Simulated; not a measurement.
# B on W(110): change of the work function, part 3 of 5

How does B on the shortbridge site change the work function of W(110) as the layer fills?

Plane-wave DFT, LDA, built-in PAW (the session's first sound run).

So far, work function, upper face (eV): step 2 (the clean slab) 5.05; step 3 (17 atoms, coverage 0.25 ML, cell 2x2) 5.58.

**4. The covered slab, k-mesh 6×6×1, coverage 0.5 ML**

System of this step: BW8 (B/W(110)). The cell holds 18 atoms: 16 W and 2 B. Cell: a = 5.473 Å, b = 5.473 Å, c = 26.603 Å, α = 90.0°, β = 90.0°, γ = 70.5°. Vacuum lies along c.

Another coverage, to see how the dipoles act on each other as their distance changes.

File input.yaml:

```yaml
crystal:
  lattice:
    - [4.468914857, -3.16, 0.0]
    - [4.468914857, 3.16, 0.0]
    - [0.0, 0.0, 26.6034923763]
  atoms:
    - { symbol: W, position: [0.0, 0.0, 0.3383014483] }
    - { symbol: W, position: [0.25, 0.25, 0.4222925799] }
    - { symbol: W, position: [0.0, 0.0, 0.5050682759] }
    - { symbol: W, position: [0.25, 0.25, 0.584853993] }
    - { symbol: W, position: [0.0, 0.5, 0.3383014483] }
    - { symbol: W, position: [0.25, 0.75, 0.4222925799] }
    - { symbol: W, position: [0.0, 0.5, 0.5050682759] }
    - { symbol: W, position: [0.25, 0.75, 0.584853993] }
    - { symbol: W, position: [0.5, 0.0, 0.3383014483] }
    - { symbol: W, position: [0.75, 0.25, 0.4222925799] }
    - { symbol: W, position: [0.5, 0.0, 0.5050682759] }
    - { symbol: W, position: [0.75, 0.25, 0.584853993] }
    - { symbol: W, position: [0.5, 0.5, 0.3383014483] }
    - { symbol: W, position: [0.75, 0.75, 0.4222925799] }
    - { symbol: W, position: [0.5, 0.5, 0.5050682759] }
    - { symbol: W, position: [0.75, 0.75, 0.584853993] }
    - { symbol: B, position: [0.0, 0.25, 0.6616985517] }
    - { symbol: B, position: [0.5, 0.75, 0.6616985517] }
kpoints:
  mp_grid: { grid: [6, 6, 1] }
hamiltonian:
  xc: lda
scf:
  occupations: { method: fermi_dirac, width: 0.1 }
  convergence: { dr2_threshold: 1.0e-08 }
efield:
  axis: 3
  dipole_correction: true
  ramp_position: 0.97
  ramp_width: 0.06
relax:
  f_tol: 0.02
  max_steps: 60
  constraints: [{ sites: [0, 1, 4, 5, 8, 9, 12, 13] }]
output:
  bader: true
  dos: { projected: true, e_range: [-8, 4] }
  write_potential: true
  write_density: true
  volumetric_format: npy
```

The run is started by

```console
dft run input.yaml --threads 4 --pin off --max-ram 6144MiB --backend cpu --events-out ev --progress --plain --runs-dir out
```

Numbers of over 12 decimals in the logs are rounded to 6 here.

Log:

```text
[...]
Crystal: 18 atoms, lattice volume = 751.377 Å³
Basis set: ecut = 420 eV, 14697 PW (Γ)
Bands: 138, of which v1, the nominal top of the filled ones, is band 115 counted from 1 (114 counted from 0)
Symmetry: 4 space group operations
[...]
k-points: 20 of 36
[...]
SCF iter   1: F=—  HF=-162359.094004 eV  |F-HF|=—  |Δ(HF+E_count)|=         —  Δρ=8.31e-3  dr2=6.37e0  ethr=1.77e-3  p=-0.065 e·Å  D=-1.56e-2 V/Å  ΔV_dip=0.42 eV  dr2_dipole=7.18e-1  V_vac-E_F(+/−)=5.82/5.41 eV  ⟨swp⟩=8.8  Hψ=13511  notcnv=0
[...]
SCF iter  11: F=-162358.846577 eV  HF=-162358.846577 eV  |F-HF|=5.24e-10  |Δ(HF+E_count)|=   2.36e-9  Δρ=2.55e-7  dr2=1.24e-9  ethr=4.35e-12  p=-0.113 e·Å  D=-2.72e-2 V/Å  ΔV_dip=0.72 eV  dr2_dipole=3.85e-11  V_vac-E_F(+/−)=5.89/5.16 eV  ⟨swp⟩=11.8  Hψ=21041  notcnv=0
SCF 1 converged in 11 iterations: F = -162358.846577 eV  dr2 = 1.24e-9
[...]
relax step   1: F+E_penalty+E_count = -162358.84657748 eV  Δ(F+E_penalty+E_count) = +0.000e0 eV  max|allowed force component| = 3.024e0 eV/Å  Δτ_max = 0.0000 Å  (11 SCF iters, accepted)
[...]
SCF iter   1: F=—  HF=-162361.005522 eV  |F-HF|=—  |Δ(HF+E_count)|=         —  Δρ=1.14e-2  dr2=8.15e0  ethr=3.10e-3  p=-0.113 e·Å  D=-2.72e-2 V/Å  ΔV_dip=0.72 eV  dr2_dipole=2.81e0  V_vac-E_F(+/−)=5.97/5.25 eV  ⟨swp⟩=5.3  Hψ=6485  notcnv=0
[...]
SCF iter  10: F=-162360.498078 eV  HF=-162360.498078 eV  |F-HF|=4.66e-10  |Δ(HF+E_count)|=   7.55e-8  Δρ=5.01e-7  dr2=2.97e-9  ethr=4.35e-12  p=-0.097 e·Å  D=-2.34e-2 V/Å  ΔV_dip=0.62 eV  dr2_dipole=8.47e-11  V_vac-E_F(+/−)=5.76/5.14 eV  ⟨swp⟩=12.2  Hψ=21597  notcnv=0
SCF 2 converged in 10 iterations: F = -162360.498078 eV  dr2 = 2.97e-9
relax step   2: F+E_penalty+E_count = -162360.49807841 eV  Δ(F+E_penalty+E_count) = -1.652e0 eV  max|allowed force component| = 2.226e0 eV/Å  Δτ_max = 0.1949 Å  (10 SCF iters, accepted)
[...]
SCF iter  10: F=-162361.055763 eV  HF=-162361.055763 eV  |F-HF|=1.16e-9  |Δ(HF+E_count)|=   3.89e-8  Δρ=4.00e-7  dr2=2.00e-9  ethr=4.35e-12  p=-0.086 e·Å  D=-2.07e-2 V/Å  ΔV_dip=0.55 eV  dr2_dipole=1.39e-11  V_vac-E_F(+/−)=5.68/5.13 eV  ⟨swp⟩=13.0  Hψ=21832  notcnv=0
SCF 3 converged in 10 iterations: F = -162361.055763 eV  dr2 = 2.00e-9
relax step   3: F+E_penalty+E_count = -162361.05576315 eV  Δ(F+E_penalty+E_count) = -5.577e-1 eV  max|allowed force component| = 5.992e-1 eV/Å  Δτ_max = 0.1949 Å  (10 SCF iters, accepted)
[...]
relax step   4: F+E_penalty+E_count = -162361.14632006 eV  Δ(F+E_penalty+E_count) = -9.056e-2 eV  max|allowed force component| = 3.011e-1 eV/Å  Δτ_max = 0.1573 Å  (10 SCF iters, accepted)
[...]
relax step   5: F+E_penalty+E_count = -162361.17919201 eV  Δ(F+E_penalty+E_count) = -3.287e-2 eV  max|allowed force component| = 3.177e-2 eV/Å  Δτ_max = 0.0575 Å  (9 SCF iters, accepted)
SCF iter   1: F=—  HF=-162361.179295 eV  |F-HF|=—  |Δ(HF+E_count)|=         —  Δρ=2.08e-4  dr2=6.50e-4  ethr=3.53e-6  p=-0.077 e·Å  D=-1.86e-2 V/Å  ΔV_dip=0.50 eV  dr2_dipole=2.20e-5  V_vac-E_F(+/−)=5.63/5.13 eV  ⟨swp⟩=2.0  Hψ=4399  notcnv=0
[...]
SCF iter   7: F=-162361.179432 eV  HF=-162361.179432 eV  |F-HF|=2.01e-9  |Δ(HF+E_count)|=   3.20e-9  Δρ=3.50e-7  dr2=1.32e-9  ethr=4.35e-12  p=-0.077 e·Å  D=-1.85e-2 V/Å  ΔV_dip=0.49 eV  dr2_dipole=2.70e-11  V_vac-E_F(+/−)=5.63/5.13 eV  ⟨swp⟩=11.4  Hψ=20275  notcnv=0
SCF 6 converged in 7 iterations: F = -162361.179432 eV  dr2 = 1.32e-9
relax step   6: F+E_penalty+E_count = -162361.17943177 eV  Δ(F+E_penalty+E_count) = -2.398e-4 eV  max|allowed force component| = 1.138e-2 eV/Å  Δτ_max = 0.0034 Å  (7 SCF iters, accepted)
[...]
SCF converged after 7 iterations
Free energy (F): -162361.179432 eV
[...]
Internal energy: -162360.783980 eV  (E = F + TS)
E sigma→0 (E₀):  -162360.981706 eV
Entropy (-TS):   -0.395452 eV (-21.970 meV/atom)
Fermi energy:    4.242988 eV
Dipole field:    D = -0.018528 V/Å  (p = -0.076935 e·Å, saw-weighted, corrected)
Work function:   Φ+ = 5.6250 eV   Φ− = 5.1321 eV
[...]
--- Forces (eV/Å), atoms counted from 1 ---
  atom   1  W      0.01287447     0.03580479     0.95344608
  atom   2  W      0.02625730    -0.01517179    -0.95379713
  atom   3  W     -0.00104628    -0.00250658     0.00341183
  atom   4  W     -0.01138051    -0.00225322    -0.00356716
  atom   5  W     -0.01287447    -0.03580479     0.95344608
  atom   6  W     -0.02625730     0.01517179    -0.95379713
  atom   7  W      0.00104628     0.00250658     0.00341183
  atom   8  W      0.01138051     0.00225322    -0.00356716
  atom   9  W     -0.01287447    -0.03580479     0.95344608
  atom  10  W     -0.02625730     0.01517179    -0.95379713
  atom  11  W      0.00104628     0.00250658     0.00341183
  atom  12  W      0.01138051     0.00225322    -0.00356716
  atom  13  W      0.01287447     0.03580479     0.95344608
  atom  14  W      0.02625730    -0.01517179    -0.95379713
  atom  15  W     -0.00104628    -0.00250658     0.00341183
  atom  16  W     -0.01138051    -0.00225322    -0.00356716
  atom  17  B      0.00000000     0.00000000     0.00021872
  atom  18  B      0.00000000     0.00000000     0.00021872
  max |Σ_I F_I| component: 1.59e-3 eV/Å
--- Band table (eV; the first three rows and the last of 20) ---
  k-point 0: bands = [... 111 lower, 4.6355, 4.8721, 4.9825, 5.1542, 5.2211, 5.2389, 5.3370, 5.5826, ... 19 higher]
  k-point 1: bands = [... 111 lower, 4.3293, 4.4894, 4.4981, 4.5574, 4.9239, 5.2530, 5.4365, 5.4723, ... 19 higher]
  k-point 2: bands = [... 111 lower, 3.4658, 3.8483, 4.0953, 4.2460, 4.2748, 4.4815, 4.8064, 5.1475, ... 19 higher]
  k-point 19: bands = [... 111 lower, 3.4483, 3.5233, 3.5719, 3.6277, 3.6387, 4.0246, 4.0413, 4.0604, ... 19 higher]
--- Relaxed structure (6 steps of the walk, 6 accepted, 0 SCFs on fresh bases) ---
  F+E_penalty+E_count = -162361.17943177 eV   max|allowed force component| = 1.138e-2 eV/Å
  atoms:
    - { symbol: W, position: [0.0, 0.0, 0.3383014483] }
    - { symbol: W, position: [0.250000, 0.250000, 0.4222925799] }
    - { symbol: W, position: [-0.00307663, 0.00337641, 0.504707] }
    - { symbol: W, position: [0.262910, 0.242641, 0.587500] }
    - { symbol: W, position: [0.0, 0.500000, 0.3383014483] }
    - { symbol: W, position: [0.250000, 0.750000, 0.4222925799] }
    - { symbol: W, position: [0.00307663, 0.496624, 0.504707] }
    - { symbol: W, position: [0.237090, 0.757359, 0.587500] }
    - { symbol: W, position: [0.500000, 0.0, 0.3383014483] }
    - { symbol: W, position: [0.750000, 0.250000, 0.4222925799] }
    - { symbol: W, position: [0.503077, -0.00337641, 0.504707] }
    - { symbol: W, position: [0.737090, 0.257359, 0.587500] }
    - { symbol: W, position: [0.500000, 0.500000, 0.3383014483] }
    - { symbol: W, position: [0.750000, 0.750000, 0.4222925799] }
    - { symbol: W, position: [0.496923, 0.503376, 0.504707] }
    - { symbol: W, position: [0.762910, 0.742641, 0.587500] }
    - { symbol: B, position: [0.0, 0.250000, 0.643355] }
    - { symbol: B, position: [0.5, 0.75, 0.643355] }
--- Bader charges: 18 sites ---
  site symbol  charge [e]  shift [e]
     0      W     -0.0571     0.0000
     1      W      0.0500     0.0000
     2      W      0.0168     0.0000
     3      W      0.1668     0.0016
     4      W     -0.0571     0.0000
     5      W      0.0500     0.0000
     6      W      0.0168     0.0000
     7      W      0.1668     0.0016
     8      W     -0.0571     0.0000
     9      W      0.0500     0.0000
    10      W      0.0168     0.0000
    11      W      0.1668     0.0016
    12      W     -0.0571     0.0000
    13      W      0.0500     0.0000
    14      W      0.0168     0.0000
    15      W      0.1668     0.0016
    16      B     -0.3531     0.0031
    17      B     -0.3531     0.0031
  estimated error of the sums over rays = 9.6e-4 e
```

Run time: 14 min. Hardware: 4 threads of Arm Neoverse N1, shared host; peak memory 3.3 GiB; 51 min of CPU time.

Step by step:

```csv
step,energy less that of the first step (eV),largest force component (eV/Å)
1,0.0000,3.0242
2,-1.6515,2.2259
3,-2.2092,0.5992
4,-2.2997,0.3011
5,-2.3326,0.0318
6,-2.3329,0.0114
```

The run keeps the 4 symmetry operations that it works with, so distortions that break them were not tested.

The atoms that moved most (Å):

```csv
atom,dx,dy,dz,length
B18,0.000,0.000,-0.488,0.488
B17,0.000,0.000,-0.488,0.488
W8,-0.025,0.064,0.070,0.098
W4,0.025,-0.064,0.070,0.098
W12,-0.025,0.064,0.070,0.098
W16,0.025,-0.064,0.070,0.098
W11,-0.001,-0.020,-0.010,0.023
W15,0.001,0.020,-0.010,0.023
```

Final coordinates:

```
W B
1.0
     4.46891   -3.16000    0.00000
     4.46891    3.16000    0.00000
     0.00000    0.00000   26.60349
W B
16 2
Direct
  0.00000 0.00000 0.33830
  0.25000 0.25000 0.42229
  0.99692 0.00338 0.50471
  0.26291 0.24264 0.58750
  0.00000 0.50000 0.33830
  0.25000 0.75000 0.42229
  0.00308 0.49662 0.50471
  0.23709 0.75736 0.58750
  0.50000 0.00000 0.33830
  0.75000 0.25000 0.42229
  0.50308 0.99662 0.50471
  0.73709 0.25736 0.58750
  0.50000 0.50000 0.33830
  0.75000 0.75000 0.42229
  0.49692 0.50338 0.50471
  0.76291 0.74264 0.58750
  0.00000 0.25000 0.64336
  0.50000 0.75000 0.64336
```

This step gave:

- energy at zero smearing: -162360.9817 eV
- work function, upper face: 5.625 eV
- work function, lower face: 5.132 eV
- dipole along the normal: -0.07694 e·Å
- step between the vacuum levels: 0.4929 eV

The density of states has structure finer than the step of the table below, so its rows give means over 0.25 eV, whole bins alone (the curve runs from -8 to 1.8 eV). Peaks (eV: height): -3.310: 34.4, -3.100: 25.2, -3.010: 26.0, -2.920: 28.7, -2.800: 46.0, -2.290: 27.2, -1.980: 27.8.

The density of states by energy, zero at the Fermi level; means over each step:

```csv
energy (eV),density of states (states/eV a cell)
-7.75,2.40
-7.50,2.93
-7.25,2.36
-7.00,3.80
-6.75,4.77
-6.50,4.54
-6.25,4.22
-6.00,6.26
-5.75,10.5
-5.50,10.6
-5.25,10.2
-5.00,11.1
-4.75,15.0
-4.50,19.3
-4.25,12.8
-4.00,11.0
-3.75,11.1
-3.50,15.9
-3.25,22.1
-3.00,22.6
-2.75,24.2
-2.50,18.5
-2.25,22.4
-2.00,22.1
-1.75,19.3
-1.50,20.4
-1.25,16.8
-1.00,15.8
-0.75,12.8
-0.50,13.0
-0.25,10.3
0.00,12.1
0.25,13.9
0.50,12.7
0.75,14.1
1.00,16.5
1.25,16.2
1.50,18.3
```

Projected DOS per atom over height of the atomic layer and energy from the Fermi level. Layers: W4 W4 W4 W4 B2 from below.

Ten even steps from '_' (0.06 states/eV) to '@' (1.80 states/eV), each cell a mean:
```
++**++==..
**======..
++------::
++::::----
==..::----
**::::==--
**::--++==
@@====++::
##++****::
****++**..
##%%##**..
==####++::
::--====..
--======..
==**++==..
::++==..__
::====..__
..::::____
__......::
______..::
________..
__________
```
Columns: height of the atomic layer (Å) from 9 to 17.1 (not evenly spaced); rows upwards: energy from the Fermi level (eV) from -7.96 to 1.75.

The relaxation took 6 steps and lowered the energy by 2.3 eV; the largest force on the free atoms ends at 0.011 eV/Å.

The covered face has 5.62 eV, +0.58 eV against the clean one; the bare back face has moved by -0.05 eV, a measure of how thin the slab is.

**5. The covered slab, k-mesh 12×12×1, coverage 1 ML**

System of this step: BW4 (B/W(110)). The cell holds 5 atoms: 4 W and 1 B. Its edges and angles: a = 2.737 Å, b = 2.737 Å, c = 26.603 Å, α = 90.0°, β = 90.0°, γ = 70.5°. Vacuum lies along c.

Another coverage, to see how the dipoles act on each other as their distance changes.

input.yaml, the sections that differ from step 4:

```yaml
crystal:
  lattice:
    - [2.2344574285, -1.58, 0.0]
    - [2.2344574285, 1.58, 0.0]
    - [0.0, 0.0, 26.6034923763]
  atoms:
    - { symbol: W, position: [0.0, 0.0, 0.3383014483] }
    - { symbol: W, position: [0.5, 0.5, 0.4222925799] }
    - { symbol: W, position: [0.0, 0.0, 0.5050682759] }
    - { symbol: W, position: [0.5, 0.5, 0.584853993] }
    - { symbol: B, position: [0.0, 0.5, 0.6616985517] }
kpoints:
  mp_grid: { grid: [12, 12, 1] }
relax:
  f_tol: 0.02
  max_steps: 60
  constraints: [{ sites: [0, 1] }]
output:
  bader: true
  write_potential: true
  write_density: true
  volumetric_format: npy
# hamiltonian, scf, efield: as in step 4
```

Log:

```text
[...]
Crystal: 5 atoms, lattice volume = 187.844 Å³
Basis set: ecut = 420 eV, 3723 PW (Γ)
Bands: 36, of which v1, the nominal top of the filled ones, is band 30 counted from 1 (29 counted from 0)
Symmetry: 2 space group operations
[...]
k-points: 74 of 144
[...]
- { symbol: W, position: [0.500000, 0.500000, 0.587499] }
    - { symbol: B, position: [0.0, 0.500000, 0.648798] }
--- Bader charges: 5 sites ---
  site symbol  charge [e]  shift [e]
     0      W     -0.0577     0.0000
     1      W      0.0508     0.0000
     2      W      0.0132     0.0000
     3      W      0.2323     0.0026
     4      B     -0.2386     0.0026
  estimated error of the sums over rays = 6.7e-4 e
[key lines of the parts left out:]
SCF converged after 7 iterations
Free energy (F): -40664.286328 eV
Fermi energy:    4.757115 eV
Dipole field:    D = 0.004457 V/Å  (p = 0.004626 e·Å, saw-weighted, corrected)
Work function:   Φ+ = 5.0696 eV   Φ− = 5.1882 eV
```

Run time: 2.3 min. Hardware: 4 threads; peak memory 0.67 GiB.

The steps of the relaxation:

```csv
step,energy less that of the first step (eV),largest force component (eV/Å)
1,0.0000,2.5447
2,-0.4369,0.5396
3,-0.4666,0.5713
4,-0.4798,0.0557
5,-0.4800,0.0101
```

Forces are held to the 2 operations that the run works with; a distortion that breaks them can't arise in this run.

The atoms that moved most (Å):

```csv
atom,dx,dy,dz,length
B5,0.000,0.000,-0.343,0.343
W4,0.000,0.000,0.070,0.070
W3,0.000,0.000,-0.006,0.006
```

The relaxed structure:

```xyz
5
Lattice="2.2345 -1.5800 0.0000 2.2345 1.5800 0.0000 0.0000 0.0000 26.6035" Properties=species:S:1:pos:R:3
W     0.0000    0.0000    9.0000
W     2.2345    0.0000   11.2345
W     0.0000    0.0000   13.4309
W     2.2345    0.0000   15.6295
B     1.1172    0.7900   17.2603
```

Running mean over 2.234 Å of the planar mean; the ramp of the sawtooth is left out. Table of electron's electrostatic potential energy less the Fermi level by z:

```csv
z (Å),electron's electrostatic potential energy less the Fermi level (eV)
4,5.19
5,5.18
6,5.05
7,3.57
8,-5.51
9,-12.0
10,-12.3
11,-12.5
12,-12.9
13,-12.7
14,-12.7
15,-12.7
16,-13.0
17,-6.96
18,-0.778
19,4.21
20,5.01
21,5.07
22,5.07
23,5.07
```

The relaxation took 5 steps and lowered the energy by 0.48 eV; the largest force on the free atoms ends at 0.010 eV/Å.

The covered face has 5.07 eV, +0.02 eV against the clean one; the bare back face has moved by +0.00 eV, a measure of how thin the slab is.

**6. Work function against coverage**

This step: plane-wave DFT, LDA, built-in PAW; work function against coverage.

The runs are now put side by side.

Numbers from this step:

- work function of the clean face: 5.046 eV
- largest change of the work function: 0.5787 eV

Table of work function of the covered face by coverage:

```csv
coverage (adsorbates/nm²),work function of the covered face (eV)
0.00,5.05
3.54,5.58
7.08,5.62
14.16,5.07
```

The dipole per adsorbate comes from the change of the cell's dipole. Coverage, by row:

```csv
coverage (1/nm²),coverage (ML),work function (eV),change (eV),"dipole per adsorbate, positive end outwards (debye)",mean height of the added atoms over the highest substrate atom (Å)
3.541,0.25,5.584,0.5377,-0.437,1.476
7.081,0.5,5.625,0.5787,-0.236,1.486
14.16,1,5.07,0.02332,-0.004,1.631
```

**7. The 0.25 ML cell at another level of theory, cutoff 420 eV, functional PBEsol**

This step: plane-wave DFT, PBEsol, built-in PAW.

System of this step: BW16 (B/W(110)). The cell holds 17 atoms: 16 W and 1 B. Cell: a = 5.473 Å, b = 5.473 Å, c = 26.603 Å, α = 90.0°, β = 90.0°, γ = 70.5°. Vacuum lies along c.

The geometry is kept and the functional is PBEsol.

File input.yaml:

```yaml
crystal:
  lattice:
    - [4.468914857, -3.16, 0.0]
    - [4.468914857, 3.16, 0.0]
    - [0.0, 0.0, 26.6034923763]
  atoms:
    - { symbol: W, position: [0.0, 0.0, 0.3383014483] }
    - { symbol: W, position: [0.25, 0.25, 0.4222925799] }
    - { symbol: W, position: [0.0028882308, -0.0006150263, 0.5052172728] }
    - { symbol: W, position: [0.2611557388, 0.245001944, 0.5860852855] }
    - { symbol: W, position: [0.0, 0.5, 0.3383014483] }
    - { symbol: W, position: [0.25, 0.75, 0.4222925799] }
    - { symbol: W, position: [-0.0028882308, 0.5006150263, 0.5052172728] }
    - { symbol: W, position: [0.2462256762, 0.7526970091, 0.5861155099] }
    - { symbol: W, position: [0.5, 0.0, 0.3383014483] }
    - { symbol: W, position: [0.75, 0.25, 0.4222925799] }
    - { symbol: W, position: [0.5059230246, -0.0034549512, 0.5045663152] }
    - { symbol: W, position: [0.7388442612, 0.254998056, 0.5860852855] }
    - { symbol: W, position: [0.5, 0.5, 0.3383014483] }
    - { symbol: W, position: [0.75, 0.75, 0.4222925799] }
    - { symbol: W, position: [0.4940769754, 0.5034549512, 0.5045663152] }
    - { symbol: W, position: [0.7537743238, 0.7473029909, 0.5861155099] }
    - { symbol: B, position: [0.0, 0.25, 0.6415904424] }
kpoints:
  mp_grid: { grid: [6, 6, 1] }
hamiltonian:
  xc: pbesol
scf:
  occupations: { method: fermi_dirac, width: 0.1 }
  convergence: { dr2_threshold: 1.0e-08 }
efield:
  axis: 3
  dipole_correction: true
  ramp_position: 0.97
  ramp_width: 0.06
output:
  write_potential: true
  write_density: true
  volumetric_format: npy
```

Log:

```text
[...]
Crystal: 17 atoms, lattice volume = 751.377 Å³
Basis set: ecut = 420 eV, 14697 PW (Γ)
Bands: 137, of which v1, the nominal top of the filled ones, is band 114 counted from 1 (113 counted from 0)
Symmetry: 2 space group operations
[...]
k-points: 20 of 36
[...]
SCF iter   1: F=—  HF=-164244.302193 eV  |F-HF|=—  |Δ(HF+E_count)|=         —  Δρ=8.71e-3  dr2=8.45e0  ethr=1.77e-3  p=-0.005 e·Å  D=-1.30e-3 V/Å  ΔV_dip=0.03 eV  dr2_dipole=1.76e0  V_vac-E_F(+/−)=5.28/5.25 eV  ⟨swp⟩=9.3  Hψ=13534  notcnv=0
[...]
SCF iter  10: F=-164244.010574 eV  HF=-164244.010574 eV  |F-HF|=9.02e-10  |Δ(HF+E_count)|=  3.20e-10  Δρ=5.33e-7  dr2=5.79e-9  ethr=4.41e-12  p=-0.070 e·Å  D=-1.68e-2 V/Å  ΔV_dip=0.45 eV  dr2_dipole=2.83e-12  V_vac-E_F(+/−)=5.42/4.97 eV  ⟨swp⟩=7.5  Hψ=7868  notcnv=0
SCF 1 converged in 10 iterations: F = -164244.010574 eV  dr2 = 5.79e-9
[...]
SCF converged after 10 iterations
Free energy (F): -164244.010574 eV
[...]
Internal energy: -164243.652082 eV  (E = F + TS)
E sigma→0 (E₀):  -164243.831328 eV
Entropy (-TS):   -0.358492 eV (-21.088 meV/atom)
Fermi energy:    4.297643 eV
Dipole field:    D = -0.016821 V/Å  (p = -0.069848 e·Å, saw-weighted, corrected)
Work function:   Φ+ = 5.4222 eV   Φ− = 4.9747 eV
[...]
--- Band table (eV; the first three rows and the last of 20) ---
  k-point 0: bands = [... 110 lower, 4.9269, 4.9989, 5.0535, 5.1311, 5.2356, 5.4073, 5.5953, 5.9444, ... 19 higher]
  k-point 1: bands = [... 110 lower, 4.5039, 4.5408, 4.5851, 4.7813, 5.2804, 5.4717, 5.5763, 5.6272, ... 19 higher]
  k-point 2: bands = [... 110 lower, 3.8348, 3.9829, 4.2144, 4.2988, 4.5552, 4.8730, 5.0485, 5.1606, ... 19 higher]
  k-point 19: bands = [... 110 lower, 3.5239, 3.5240, 3.6583, 3.6687, 3.7462, 3.8110, 4.1531, 4.1996, ... 19 higher]
```

Run time: 3 min. Hardware: 4 threads; peak memory 3.4 GiB.

The column dr2 measures how far the density is from self-consistency, as an energy; F and HF (Harris–Foulkes) agree once it is small.

This step gave:

```yaml
energy_at_zero_smearing: -164243.8313 eV
work_function_upper_face: 5.422 eV
work_function_lower_face: 4.975 eV
dipole_along_the_normal: -0.06985 e·Å
step_between_the_vacuum_levels: 0.4475 eV
```

The work function comes to 5.42 eV, -0.16 eV from the first level.

[end of part 3 of 5]

[Logs are printed without paths, hosts, clocks, repeated set-up lines and the standing remarks that a program may print on its own settings, such as how far it seeks lower states.]

[Hosts, paths, dates, database ids (printed as entryN), source tags and the programs' standing remarks are cut or masked in the printed files.]

[Maps of the electrostatic potential energy from the program leave out the sawtooth potential of an applied field or a dipole correction, so their vacuum need not be flat; planar profiles and work functions include it.]
